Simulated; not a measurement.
# How the conductance of TiC/MgO/NbB2 changes with thickness, part 3 of 3

Aim: the conductance of TiC/MgO/NbB2 junctions as the barrier thickens. The lower electrode is TiC rock salt(111), the upper one NbB2 AlB2(0001); the barrier is MgO rock salt(111) (Mg and Mg faces). In the first transport cell, after relaxation, the nearest pair of electrode and barrier is Ti–Mg at 3.23 Å, at a slant, at the lower face and Nb–Mg at 3.15 Å, at a slant, at the upper one. All share a net of side 3.062 Å, which strains the lower electrode by +0.0 %, the upper one by -1.5 % and the barrier by +1.9 %, against typed lattice constants near PBE's. The first steps treat the bulk electrodes alone.

PBE DFT, plane waves, PAW files (the session's first sound run).

So far. Step 10 (Conductance on a fine mesh, atomic planes in the …): G = 2.2e8 S/m² (1/G = 4471 Ω µm²), 0.22 times the step before of this kind. Apart from band edges and resonances, the largest error estimate is 28 %, from the mesh across the current. For edges and narrow resonances that could lie between the energies solved the program puts 238 %, while dropping every other energy moves G by 14 %.

## 13. A check of the settings, 44 atoms

This step: PBE DFT, plane waves, PAW files; ballistic transmission by layer matching between semi-infinite leads; changed: output.transmission.kmesh = [9, 9], output.transmission.leads = null.

System of this step: TiC/MgO/NbB2. The cell holds 44 atoms: 8 Ti, 7 C, 4 Mg, 3 O, 8 Nb and 14 B. Cell: a = 3.062 Å, b = 3.062 Å, c = 67.458 Å, α = 90.0°, β = 90.0°, γ = 120.0°. Regions: left electrode, 15 atoms (8 Ti and 7 C); barrier, 7 atoms (4 Mg and 3 O); right electrode, 22 atoms (8 Nb and 14 B). Vacuum lies along c.

This run repeats an earlier one, its twin (the spectrum run, 7 atomic planes between the electrodes), with two settings changed (output.transmission.kmesh, output.transmission.leads; files written aside). It is meant to test whether the mesh across the current is converged and whether the program finds a usable lead, or takes the one named. Where the input is shown as a difference, that is against the step before, not the twin.

The input, input.yaml:

```yaml
crystal:
  lattice:
    - [3.062, 0.0, 0.0]
    - [-1.531, 2.6517697864, 0.0]
    - [0.0, 0.0, 67.4576695466]
  atoms:
    - { symbol: Ti, position: [0.33333333, 0.66666667, 0.103768779] }
    - { symbol: C, position: [0.66666667, 0.33333333, 0.1223189245] }
    - { symbol: Ti, position: [0.0, 0.0, 0.1408690701] }
    - { symbol: C, position: [0.33333333, 0.66666667, 0.1594192157] }
    - { symbol: Ti, position: [0.66666667, 0.33333333, 0.1779693612] }
    - { symbol: C, position: [0.0, 0.0, 0.1965195068] }
    - { symbol: Ti, position: [0.33333333, 0.66666667, 0.2150696524] }
    - { symbol: C, position: [0.66666667, 0.33333333, 0.233619798] }
[... 32 atom lines left out ...]
    - { symbol: Nb, position: [0.66666667, 0.33333333, 0.8461780013] }
    - { symbol: B, position: [0.0, 0.0, 0.8712046112] }
    - { symbol: B, position: [0.33333333, 0.66666667, 0.8712046112] }
    - { symbol: Nb, position: [0.66666667, 0.33333333, 0.896231221] }
kpoints:
  mp_grid: { grid: [12, 12, 1] }
scf:
  occupations: { method: fermi_dirac, width: 0.1 }
  max_iter: 150
hamiltonian:
  xc: pbe
output:
  transmission: { kmesh: [9, 9], e_range: [-4, 2], de: 0.1 }
  dos: { projected: true, e_range: [-6, 5], de: 0.05 }
  write_potential: true
  write_density: true
  volumetric_format: npy
```

On the command line:

```console
> dft run input.yaml --threads 4 --pin off --max-ram 18432MiB --backend cpu --events-out ev --progress --plain --runs-dir out
```

Run time: 3.5 min. Hardware: 4 threads of Arm Neoverse V2, shared host; peak memory 4 GiB; 14 min of CPU time.

Residual by cycle:

cycle, log10 residual and a bar from the least value:
```
        1        2.3 ##############################
        2        0.4 ########################
        3       -1.3 ###################
        4       -2.5 ################
        5       -2.9 ##############
        6       -3.4 #############
        7       -3.9 ###########
        8       -4.8 #########
        9       -5.8 ######
       10       -6.6 ####
       11       -7.0 ##
       12       -7.8
```

The run finished with changed settings (output.transmission.kmesh = [9, 9] and output.transmission.leads = null); it serves as a test.

The transmission at the Fermi level, both spins, is 3.3e-5 against 2.7e-5 in the twin: a change of +25 %.

The two runs compared:

```csv
quantity,this run,sound run,difference
"transmission at the Fermi level (a spin, zone mean)",1.662e-5,1.335e-5,3.3e-6
channels of the lower lead,0.40741,0.29167,0.116
channels of the upper lead,1.3210,1.4097,-0.0887
```

One result that differs is the channels of the lower lead, 0.407 against 0.292.

## 14. A repeat with changed settings, 42 atoms

This step: PBE DFT, plane waves, PAW files; ballistic transmission by layer matching between semi-infinite leads; changed: output.transmission.leads = null.

System of this step: TiC/MgO/NbB2. The cell holds 42 atoms: 8 Ti, 7 C, 3 Mg, 2 O, 8 Nb and 14 B. Cell: a = 3.062 Å, b = 3.062 Å, c = 65.016 Å, α = 90.0°, β = 90.0°, γ = 120.0°. Regions: left electrode, 15 atoms (8 Ti and 7 C); barrier, 5 atoms (3 Mg and 2 O); right electrode, 22 atoms (8 Nb and 14 B). Vacuum lies along c.

It is meant to test whether the program finds a usable lead, or takes the one named. Where the input is shown as a difference, that is against the step before, not the twin.

The input, input.yaml:

```yaml
crystal:
  lattice:
    - [3.062, 0.0, 0.0]
    - [-1.531, 2.6517697864, 0.0]
    - [0.0, 0.0, 65.0157481581]
  atoms:
    - { symbol: Ti, position: [0.33333333, 0.66666667, 0.1076662224] }
    - { symbol: C, position: [0.66666667, 0.33333333, 0.1269130914] }
    - { symbol: Ti, position: [0.0, 0.0, 0.1461599605] }
    - { symbol: C, position: [0.33333333, 0.66666667, 0.1654068295] }
    - { symbol: Ti, position: [0.66666667, 0.33333333, 0.1846536985] }
    - { symbol: C, position: [0.0, 0.0, 0.2039005676] }
    - { symbol: Ti, position: [0.33333333, 0.66666667, 0.2231474366] }
    - { symbol: C, position: [0.66666667, 0.33333333, 0.2423943056] }
[... 30 atom lines left out ...]
    - { symbol: Nb, position: [0.0, 0.0, 0.8404006129] }
    - { symbol: B, position: [0.33333333, 0.66666667, 0.8663671953] }
    - { symbol: B, position: [0.66666667, 0.33333333, 0.8663671953] }
    - { symbol: Nb, position: [0.0, 0.0, 0.8923337776] }
kpoints:
  mp_grid: { grid: [12, 12, 1] }
scf:
  occupations: { method: fermi_dirac, width: 0.1 }
  max_iter: 150
hamiltonian:
  xc: pbe
output:
  transmission: { kmesh: [30, 30], e_range: [-0.26, 0.27], de: 0.0375 }
```

The job ended after 9.6 min (4 threads; peak memory 3.2 GiB).

This number moved little. The conductance is 1.3e11 S/m² against 1.3e11 S/m² in the twin: no change within 1 %, at 2.4 times the CPU time.

Side by side:

```csv
quantity,this run,sound run,difference
junction conductance (S/m²),1.333e11,1.345e11,-1.2e9
resistance-area product beyond the leads (Ω um²),7.5008,7.4335,0.0673
```

## 15. Results

| Property | Result |
| --- | --- |
| 1/G at 10.3 Å gap | 7.44 Ω um² |
| 1/G at 20.0 Å gap | 4471 Ω um² |
| decay constant β | 0.65 Å⁻¹ |

In words: A fit of ln G against d gives β = 0.65 Å⁻¹, and step by step the slopes are 0.72, 0.65, 0.63 and 0.62 Å⁻¹. They agree within a fifth, so G falls as one exponential, by a factor of ten every 3.5 Å. At the Fermi level the layers of the barrier in the wide-window run (7 planes) hold from 0.0014 to 0.090 states an eV and atom. A semilocal functional narrows gaps, which tends to make the decay too slow. For band edges and narrow resonances between the energies solved the program's estimate reaches 238 %, so such features can't be ruled out. The program's largest other error estimate on these conductances is 38 %, from the mesh across the current, in the run that gave 2.3e10 S/m². No spin-orbit coupling, phonons, disorder or image charges enter; the interfaces are ordered, one cell wide and lattice-matched by strain. Semilocal gaps are too small, which can bring a band edge of the barrier nearer to the Fermi level than it is.

[Logs are printed without paths, hosts, clocks, repeated set-up lines and the standing remarks that a program may print on its own settings, such as how far it seeks lower states.]

[Hosts, paths, dates, database ids (printed as entryN), source tags and the programs' standing remarks are cut or masked in the printed files.]
